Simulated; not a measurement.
## Random alloy of the zinc-blende InAs-InSb line, x = 0.125 (64 atoms): geometry optimisation

How does random alloy of the zinc-blende InAs-InSb line, x = 0.125 (64 atoms) relax, and what do bonds, charges and levels look like afterwards?

Method: Kohn-Sham DFT, PBE, PAW (set soft_2), plane waves.

### 1. The structure

The cell holds 64 atoms: 32 In, 28 As and 4 Sb. Its edges and angles: a = 12.490 Å, b = 12.490 Å, c = 12.490 Å, α = 90.0°, β = 90.0°, γ = 90.0°. It derives from InAs (zinc-blende InAs-InSb) and InSb, repeated 2×2×2. Zinc-blende InAs-InSb: 64 atoms, 4 of 32 As sites given to Sb at random, cell and internal coordinates interpolated linearly between the end members (Vegard's rule); not relaxed, displaced by a Gaussian of 0.02 Å. Lattice constants are starting values near those of PBE.

Before any run, some limits are plain. The host structure and its lattice constant were typed by rule, without a check against the phase diagram. Only the Γ point is sampled in the main run, in a cell whose shortest periodic width is 12 Å. Spin–orbit coupling is left out, which matters for the levels of the heavy elements.

### 2. Single point at the start

The forces at the start show how far the geometry lies from a minimum of this functional.

input.yaml

```yaml
crystal:
  lattice:
    - [12.49, 0.0, 0.0]
    - [0.0, 12.49, 0.0]
    - [0.0, 0.0, 12.49]
  atoms:
    - { symbol: In, position: [0.0026, 0.99902, 0.99915] }
    - { symbol: As, position: [0.12328, 0.12639, 0.12131] }
    - { symbol: In, position: [0.00279, 0.24878, 0.25051] }
    - { symbol: As, position: [0.1246, 0.37734, 0.3717] }
    - { symbol: In, position: [0.24948, 0.99939, 0.25182] }
    - { symbol: As, position: [0.37324, 0.12472, 0.37359] }
    - { symbol: In, position: [0.25007, 0.25093, 0.99824] }
    - { symbol: As, position: [0.37683, 0.37644, 0.1258] }
    - { symbol: In, position: [0.00144, 0.99891, 0.4998] }
    - { symbol: As, position: [0.1235, 0.12457, 0.62585] }
    - { symbol: In, position: [0.99889, 0.24936, 0.7489] }
    - { symbol: As, position: [0.12365, 0.37393, 0.87498] }
    - { symbol: In, position: [0.24821, 0.00038, 0.75266] }
    - { symbol: As, position: [0.37619, 0.12469, 0.87358] }
    - { symbol: In, position: [0.2488, 0.25271, 0.50008] }
    - { symbol: As, position: [0.37398, 0.37531, 0.62836] }
    - { symbol: In, position: [0.00019, 0.50099, 0.00048] }
    - { symbol: As, position: [0.12444, 0.62317, 0.12444] }
    - { symbol: In, position: [0.99967, 0.75094, 0.25134] }
    - { symbol: As, position: [0.12649, 0.87546, 0.37642] }
    - { symbol: In, position: [0.24879, 0.50201, 0.25082] }
    - { symbol: Sb, position: [0.37452, 0.62578, 0.37488] }
    - { symbol: In, position: [0.25181, 0.75243, 0.0035] }
    - { symbol: As, position: [0.37276, 0.87269, 0.12419] }
    - { symbol: In, position: [0.00026, 0.5014, 0.50051] }
    - { symbol: As, position: [0.12176, 0.62451, 0.62633] }
    - { symbol: In, position: [0.00037, 0.75122, 0.74964] }
    - { symbol: As, position: [0.12468, 0.8753, 0.87566] }
    - { symbol: In, position: [0.25032, 0.50019, 0.74893] }
    - { symbol: Sb, position: [0.3756, 0.6252, 0.87681] }
    - { symbol: In, position: [0.25192, 0.7503, 0.4994] }
    - { symbol: As, position: [0.37398, 0.87568, 0.62512] }
    - { symbol: In, position: [0.49945, 7.0e-05, 0.99901] }
    - { symbol: As, position: [0.62612, 0.12428, 0.12696] }
    - { symbol: In, position: [0.50065, 0.25095, 0.24825] }
    - { symbol: As, position: [0.62527, 0.37619, 0.37347] }
    - { symbol: In, position: [0.74957, 5.0e-05, 0.2478] }
    - { symbol: As, position: [0.8755, 0.12635, 0.37362] }
    - { symbol: In, position: [0.75056, 0.2479, 0.99994] }
    - { symbol: As, position: [0.87241, 0.3768, 0.12565] }
    - { symbol: In, position: [0.49996, 0.99876, 0.50204] }
    - { symbol: As, position: [0.62815, 0.12202, 0.62698] }
    - { symbol: In, position: [0.50261, 0.25054, 0.74808] }
    - { symbol: Sb, position: [0.62638, 0.37471, 0.87403] }
    - { symbol: In, position: [0.74803, 0.00088, 0.75127] }
    - { symbol: As, position: [0.874, 0.12583, 0.87317] }
    - { symbol: In, position: [0.75128, 0.25007, 0.4997] }
    - { symbol: Sb, position: [0.87484, 0.37639, 0.6262] }
    - { symbol: In, position: [0.50085, 0.50022, 0.00012] }
    - { symbol: As, position: [0.62599, 0.62537, 0.12609] }
    - { symbol: In, position: [0.4995, 0.7461, 0.25166] }
    - { symbol: As, position: [0.6285, 0.87571, 0.37484] }
    - { symbol: In, position: [0.74978, 0.49981, 0.25003] }
    - { symbol: As, position: [0.8732, 0.62417, 0.3734] }
    - { symbol: In, position: [0.7504, 0.74952, 0.00079] }
    - { symbol: As, position: [0.87472, 0.87658, 0.12534] }
    - { symbol: In, position: [0.50351, 0.49696, 0.49896] }
    - { symbol: As, position: [0.62644, 0.62905, 0.6246] }
    - { symbol: In, position: [0.50007, 0.74964, 0.75213] }
    - { symbol: As, position: [0.62454, 0.87609, 0.87449] }
    - { symbol: In, position: [0.74796, 0.5005, 0.75081] }
    - { symbol: As, position: [0.87707, 0.62482, 0.87401] }
    - { symbol: In, position: [0.7509, 0.75039, 0.50045] }
    - { symbol: As, position: [0.87488, 0.87686, 0.62559] }
kpoints:
  mp_grid: { grid: [1, 1, 1] }
hamiltonian:
  xc: pbe
scf:
  occupations: { method: fermi_dirac, width: 0.025 }
output:
  forces: true
```

On the command line:

```bash
> dft run input.yaml --threads 4 --pin off --max-ram 8192MiB --backend cpu --events-out ev --progress --plain --runs-dir out
```

Numbers of over 12 decimals in the logs are rounded to 6 here.

The program printed:

```text
Engine: dft, aarch64-unknown-linux-gnu
Pseudopotentials: kind: paw
Pseudopotential: In, paw, valence charge 13, recommended cutoff 420 eV (normal), In.paw
Pseudopotential: As, paw, valence charge 15, recommended cutoff 420 eV (normal), As.paw
Pseudopotential: Sb, paw, valence charge 15, recommended cutoff 420 eV (normal), Sb.paw
Functional definition: PBE
  parameter kappa = 0.804
  parameter beta = 0.066725
  exchange = pbe_x(kappa = kappa, mu = beta*pi^2/3)
  correlation = pbe_c(beta = beta)
Crystal: 64 atoms, lattice volume = 1948.441 Å³
Basis set: ecut = 420 eV, 38089 PW (Γ), exchange–correlation on 180×180×180 points (8 copies of the dense FFT grid, shifted against one another)
Bands: 512, of which v1, the nominal top of the filled ones, is band 448 counted from 1 (447 counted from 0)
Symmetry: 1 space group operations
Space group: P1 (ITA 1), of the structure as read, at distance tolerance 1.2e-4 Å
k-points: 1
Non-local potential: In, projectors of the file, l = 0: 2, l = 1: 2, l = 2: 2, l = 3: 2
Non-local potential: As, projectors of the file, l = 0: 2, l = 1: 2, l = 2: 3, l = 3: 1
Non-local potential: Sb, projectors of the file, l = 0: 2, l = 1: 2, l = 2: 2, l = 3: 2
PAW form: soft (Blöchl's): semilocal exchange-correlation on the pseudo side does not see the compensation charge
PAW one-centre angular grid: In, 590 points (default); XC on 64 Gauss nodes
PAW one-centre angular grid: As, 590 points (default); XC on 64 Gauss nodes
PAW one-centre angular grid: Sb, 590 points (default); XC on 64 Gauss nodes
Initial density: superposition of atomic densities (neutral atoms: chi_scale 0, normalization atom), corrected by the library's trained network
Initial wavefunctions: pseudopotential atomic-orbital guess
Functional: x = pbe(κ = 0.804, μ = 0.219515), c = pbe(β = 0.066725)
SCF iter   1: F=—  HF=-341049.693071 eV  |F-HF|=—  |Δ(HF+E_count)|=         —  Δρ=1.39e-3  dr2=8.16e-2  ethr=1.77e-3  ⟨swp⟩=6.0  Hψ=1983  notcnv=0  defer=13
preconditioner: auto → LDOS  [insulator: Δε(μ)=0.602 eV  Ē_g=12.997 eV  σ=0.025 eV  W_gap=0.51  n_scr=460 (ndim 8)  ℏωp=20.2 eV  f_vac=0.125  D(μ)=50.31/eV (n_scr^D=340)  ε∞_Penn≈3.4  β→1.0]
SCF iter   2: F=—  HF=-341049.664503 eV  |F-HF|=—  |Δ(HF+E_count)|=   2.86e-2  Δρ=6.08e-4  dr2=7.37e-3  ethr=9.11e-6  ⟨swp⟩=2.0  Hψ=914  notcnv=0  defer=56
SCF iter   3: F=—  HF=-341049.666333 eV  |F-HF|=—  |Δ(HF+E_count)|=   1.83e-3  Δρ=3.48e-4  dr2=3.33e-3  ethr=8.22e-7  ⟨swp⟩=2.0  Hψ=905  notcnv=0  defer=56
SCF iter   4: F=—  HF=-341049.665561 eV  |F-HF|=—  |Δ(HF+E_count)|=   7.73e-4  Δρ=1.16e-4  dr2=5.76e-4  ethr=3.71e-7  ⟨swp⟩=2.0  Hψ=745  notcnv=0  defer=56
SCF iter   5: F=—  HF=-341049.665457 eV  |F-HF|=—  |Δ(HF+E_count)|=   1.03e-4  Δρ=4.92e-5  dr2=1.69e-4  ethr=6.43e-8  ⟨swp⟩=2.0  Hψ=765  notcnv=0  defer=56
SCF iter   6: F=—  HF=-341049.665431 eV  |F-HF|=—  |Δ(HF+E_count)|=   2.68e-5  Δρ=2.47e-5  dr2=5.01e-5  ethr=1.88e-8  ⟨swp⟩=2.0  Hψ=822  notcnv=0  defer=56
SCF iter   7: F=—  HF=-341049.667426 eV  |F-HF|=—  |Δ(HF+E_count)|=   2.00e-3  Δρ=9.96e-6  dr2=5.80e-6  ethr=5.59e-9  ⟨swp⟩=2.0  Hψ=745  notcnv=0  defer=56
SCF iter   8: F=—  HF=-341049.667426 eV  |F-HF|=—  |Δ(HF+E_count)|=   3.14e-7  Δρ=4.09e-6  dr2=9.66e-7  ethr=6.47e-10  ⟨swp⟩=2.0  Hψ=899  notcnv=0  defer=56
SCF iter   9: F=—  HF=-341049.667426 eV  |F-HF|=—  |Δ(HF+E_count)|=   1.55e-7  Δρ=1.64e-6  dr2=3.06e-7  ethr=1.08e-10  ⟨swp⟩=2.0  Hψ=899  notcnv=0  defer=56
SCF iter  10: F=—  HF=-341049.667426 eV  |F-HF|=—  |Δ(HF+E_count)|=   3.00e-8  Δρ=1.01e-6  dr2=1.37e-7  ethr=1.12e-11  ⟨swp⟩=4.0  Hψ=1421  notcnv=0
SCF iter  11: F=-341049.667426 eV  HF=-341049.667426 eV  |F-HF|=3.35e-8  |Δ(HF+E_count)|=   1.98e-8  Δρ=6.58e-7  dr2=3.90e-8  ethr=1.12e-11  ⟨swp⟩=3.0  Hψ=1414  notcnv=0
SCF 1 converged in 11 iterations: F = -341049.667426 eV  dr2 = 3.90e-8
  greatest PAW one-centre occupation: 0.999 electrons in one spin orbital (limit 2), on the As atom at site 23 (counted from 0), in its partial waves of l = 2
SCF converged after 11 iterations
Free energy (F): -341049.667426 eV
Harris-Foulkes:  -341049.667426 eV  (|F-HF|=3.35e-8)
Internal energy: -341049.574335 eV  (E = F + TS)
E sigma→0 (E₀):  -341049.620881 eV
Entropy (-TS):   -0.093091 eV (-1.455 meV/atom)
Fermi energy:    6.954627 eV
--- Per-component energies (eV) ---
  E_band       = -10424.564046
  E_kinetic    = 11478.484658
  E_local      = -107606.581820  (includes V_loc(G=0)·N_el)
  E_nonlocal   = -5574.923016
  E_hartree    = 51127.644575
  E_xc         = -9644.218795
  E_vxc        = -5758.796946  (∫ρ·V_xc dr)
  E_paw        = -202661.165412  (= ΣΔE_a)
  E_vpaw       = -5218.032049  (= ΣTr[D̂ρ^β])
  E_aug_tail   = 0.001043  (compensation charges beyond the density's cutoff)
  E_ewald      = -78168.815569
  E_smearing   = -0.093091  (= −TS)
  E_closure    = -0.000000  (closes the sum)
  Σ components = -341049.667426   (vs F -341049.667426, Δ=0.00e0)
--- Forces (eV/Å), atoms counted from 1 ---
  atom   1  In    -0.32880425     0.11393901    -0.02269991
  atom   2  As     0.27886546    -0.11014694     0.24795470
  atom   3  In    -0.26815460     0.14436929    -0.19404530
  atom   4  As     0.00128851    -0.05637009     0.27479652
  atom   5  In    -0.05901726     0.07870204    -0.30012369
  atom   6  As     0.19537719     0.14778700     0.18349821
  atom   7  In     0.14306375     0.00441935     0.05651343
  atom   8  As    -0.23969571    -0.01681359    -0.08780741
  atom   9  In    -0.16278235     0.12343485     0.01174106
  atom  10  As     0.14912220     0.07395270    -0.08818252
  atom  11  In     0.68709211    -0.60825903     0.70912879
  atom  12  As     0.04166379     0.11341560    -0.09934683
  atom  13  In     0.09786764     0.01570629    -0.15736904
  atom  14  As    -0.02621137     0.14564500     0.01501710
[...]
atom  63  In     0.17072608     0.08092185    -0.05243418
  atom  64  As    -0.01704194    -0.05244944    -0.00292522
  max |Σ_I F_I| component: 8.65e-5 eV/Å
```

Wall time 32 s (4 threads of Arm Neoverse V2, shared host); peak memory 2.9 GiB.

Read from the output:

| Quantity | Value |
| --- | --- |
| free energy | -341049.6674 eV |
| free energy per atom | -5328.9011 eV/atom |
| SCF cycles | 11 |
| r.m.s. force component | 0.3547 eV/Å |
| longest force | 1.618 eV/Å |
| Fermi energy | 6.955 eV |

The r.m.s. force component of 0.35 eV/Å sets the starting point.

Length of the force by element:

```
element  coordination  atoms  mean length of the force (eV/Å)  spread   least   most
     As           all     28                            0.281   0.130  0.0552   0.63
     In           all     32                            0.633   0.502  0.0521   1.62
     Sb           all      4                            0.362   0.139   0.196  0.577
```

### 3. Cell and atoms relaxed

The cell is relaxed with the atoms, since the starting lattice needn't suit this functional.

input.yaml, as its differences from that of step 2:

```diff
@@ -15 +15,5 @@
   forces: true
+relax:
+  f_tol: 0.04
+  max_steps: 150
+  cell: {}
```

The program printed:

```text
[...]
Crystal: 64 atoms, lattice volume = 1948.441 Å³
Basis set: ecut = 420 eV, 38089 PW (Γ), exchange–correlation on 180×180×180 points (8 copies of the dense FFT grid, shifted against one another)
Bands: 538, of which v1, the nominal top of the filled ones, is band 448 counted from 1 (447 counted from 0)
Symmetry: 1 space group operations
[...]
k-points: 1
[...]
SCF iter   1: F=—  HF=-341049.736455 eV  |F-HF|=—  |Δ(HF+E_count)|=         —  Δρ=1.42e-3  dr2=8.66e-2  ethr=1.77e-3  ⟨swp⟩=6.0  Hψ=1937  notcnv=0  defer=6
[...]
SCF iter  11: F=-341049.667426 eV  HF=-341049.667426 eV  |F-HF|=4.97e-8  |Δ(HF+E_count)|=   1.93e-8  Δρ=6.91e-7  dr2=5.42e-8  ethr=1.12e-11  ⟨swp⟩=3.0  Hψ=1438  notcnv=0
SCF 1 converged in 11 iterations: F = -341049.667426 eV  dr2 = 5.42e-8
[...]
relax step   1: F+E_penalty+E_count = -341049.66742618 eV  Δ(F+E_penalty+E_count) = +0.000e0 eV  max|allowed force component| = 1.461e0 eV/Å  Δτ_max = 0.0000 Å  P = +0.925 GPa  Ω = 1948.441 Å³  (11 SCF iters, dr2 threshold 1.00e-7 eV, accepted)
[...]
relax step   2: F+E_penalty+E_count = -341050.94319609 eV  Δ(F+E_penalty+E_count) = -1.276e0 eV  max|allowed force component| = 2.301e-1 eV/Å  Δτ_max = 0.1949 Å  P = -0.335 GPa  Ω = 1990.616 Å³  energy of the carried Pulay correction = -8.161e-3 eV  (9 SCF iters, dr2 threshold 6.40e-6 eV, accepted)
[...]
relax step   3: F+E_penalty+E_count = -341051.06589676 eV  Δ(F+E_penalty+E_count) = -1.227e-1 eV  max|allowed force component| = 5.249e-2 eV/Å  Δτ_max = 0.0459 Å  P = -0.024 GPa  Ω = 1976.307 Å³  energy of the carried Pulay correction = -5.412e-3 eV  (8 SCF iters, dr2 threshold 3.31e-6 eV, accepted)
[...]
relax step   4: F+E_penalty+E_count = -341051.06880455 eV  Δ(F+E_penalty+E_count) = -2.908e-3 eV  max|allowed force component| = 6.527e-2 eV/Å  Δτ_max = 0.0218 Å  P = +0.008 GPa  Ω = 1974.134 Å³  energy of the carried Pulay correction = -4.992e-3 eV  (8 SCF iters, dr2 threshold 1.72e-7 eV, accepted)
[...]
relax step   5: F+E_penalty+E_count = -341051.07608793 eV  Δ(F+E_penalty+E_count) = -7.283e-3 eV  max|allowed force component| = 2.696e-2 eV/Å  Δτ_max = 0.0222 Å  P = +0.005 GPa  Ω = 1974.684 Å³  energy of the carried Pulay correction = -5.098e-3 eV  (8 SCF iters, dr2 threshold 2.66e-7 eV, accepted)
[...]
relax step   6: F+E_penalty+E_count = -341051.08101945 eV  Δ(F+E_penalty+E_count) = -4.932e-3 eV  max|allowed force component| = 2.696e-2 eV/Å  Δτ_max = 0.0000 Å  P = +0.004 GPa  Ω = 1974.684 Å³  stress off target by 2.83e-2 GPa  SCF on the basis re-selected at this cell (its energy is not comparable with the rows above)  (7 SCF iters)
basis re-selected at this cell: Δ(F+E_penalty+E_count) = -4.932e-3 eV, ΔP = -0.001 GPa vs the last step (what re-selecting the basis moved, of the pressure what is left beyond the Pulay correction that the steps carried, after the strain that the cell walked since its last selection, [...]
SCF converged after 7 iterations
Free energy (F): -341051.081019 eV
[...]
Internal energy: -341051.020028 eV  (E = F + TS)
E sigma→0 (E₀):  -341051.050524 eV
Entropy (-TS):   -0.060991 eV (-0.953 meV/atom)
Fermi energy:    6.811788 eV
[...]
--- Forces (eV/Å), atoms counted from 1 ---
  atom   1  In    -0.01254733     0.00512770     0.01164193
  atom   2  As     0.00543905     0.00366348    -0.00591085
  atom   3  In    -0.00081205    -0.00109515     0.00494527
  atom   4  As     0.00056267    -0.00183712    -0.01571925
  atom   5  In    -0.00934664     0.00118514     0.00106970
  atom   6  As     0.00884920    -0.00284517    -0.00250271
  atom   7  In    -0.00139867     0.00255600     0.00064993
  atom   8  As     0.02005649    -0.00321324    -0.01615583
  atom   9  In    -0.00330371     0.00383936     0.00382312
  atom  10  As     0.00188459    -0.00412528    -0.00189162
  atom  11  In    -0.01116130     0.00330837     0.00149131
  atom  12  As    -0.00039255     0.00212692     0.00354185
  atom  13  In    -0.00876474     0.00172625     0.00207096
  atom  14  As     0.01138721    -0.00216208    -0.00711027
[...]
atom  63  In    -0.01304258    -0.00750498     0.00136364
  atom  64  As    -0.00010732     0.00316882     0.00290454
  max |Σ_I F_I| component: 1.46e-6 eV/Å
--- Stress (GPa, compression-positive) ---
       -0.007420       0.010421       0.008062
        0.010421       0.007521       0.014016
        0.008062       0.014016       0.011481
  P = ⅓ Tr σ = 0.0039 GPa (0.039 kbar)
--- Relaxed structure (5 steps of the walk, 5 accepted, 1 SCFs on fresh bases) ---
  F+E_penalty+E_count = -341051.08101945 eV   max|allowed force component| = 2.696e-2 eV/Å   (the final SCF, on the basis selected at the relaxed cell)
  cell:  # Å, volume = 1974.6839 Å³
    - [12.508176, 0.047924, 0.035626]
    - [0.047924, 12.555667, -0.015712]
    - [0.035626, -0.015712, 12.574026]
  atoms:
    - { symbol: In, position: [0.000515852, 0.999698, 1.002608] }
    - { symbol: As, position: [0.125251, 0.124387, 0.124846] }
    - { symbol: In, position: [-0.000449407, 0.249156, 0.250575] }
    - { symbol: As, position: [0.124444, 0.372125, 0.372883] }
[...]
- { symbol: As, position: [0.875714, 0.875360, 0.624304] }
```

Run time: 2.9 min. Hardware: 4 threads; peak memory 3 GiB.

The steps of the relaxation:

```
step  energy less that of the first step (eV)  largest force component (eV/Å)  pressure (GPa)  volume (Å³)
   1                                   0.0000                          1.4608            0.93      1948.44
   2                                  -1.2758                          0.2301           -0.34      1990.62
   3                                  -1.3985                          0.0525           -0.02      1976.31
   4                                  -1.4014                          0.0653            0.01      1974.13
   5                                  -1.4087                          0.0270            0.00      1974.68
  6*                                  -1.4136                          0.0270            0.00      1974.68
```

Relaxation steps marked * repeat the geometry before them on a plane-wave basis chosen anew for their cell, so energy and pressure can jump there.

```
     cell as run  before   after  change
           a (Å)  12.490  12.508  +0.1 %
           b (Å)  12.490  12.556  +0.5 %
           c (Å)  12.490  12.574  +0.7 %
           α (°)   90.00   90.14  +0.2 %
           β (°)   90.00   89.67  -0.4 %
           γ (°)   90.00   89.56  -0.5 %
volume (Å³/atom)   30.44   30.85  +1.3 %
```

The atoms that moved most (Å, as changes of fractional coordinates times the final cell):

```
atom      dx      dy      dz  length
In49  -0.020   0.016   0.195   0.197
In61   0.047   0.181   0.014   0.187
In51   0.072   0.156  -0.072   0.186
In59   0.066   0.113  -0.086   0.157
In43  -0.115  -0.097  -0.040   0.156
In31  -0.089   0.094   0.081   0.153
In11   0.078  -0.076   0.106   0.152
In25   0.062   0.076  -0.098   0.138
```

The relaxation changed the energy by -22.1 meV/atom, and atoms moved by 0.083 Å r.m.s., 0.20 Å at most.

(Continued in part 2 of 3.)

[Logs are printed without paths, hosts, clocks, repeated set-up lines and the standing remarks that a program may print on its own settings, such as how far it seeks lower states.]

[Hosts, paths, dates, database ids (printed as entryN), source tags and the programs' standing remarks are cut or masked in the printed files.]
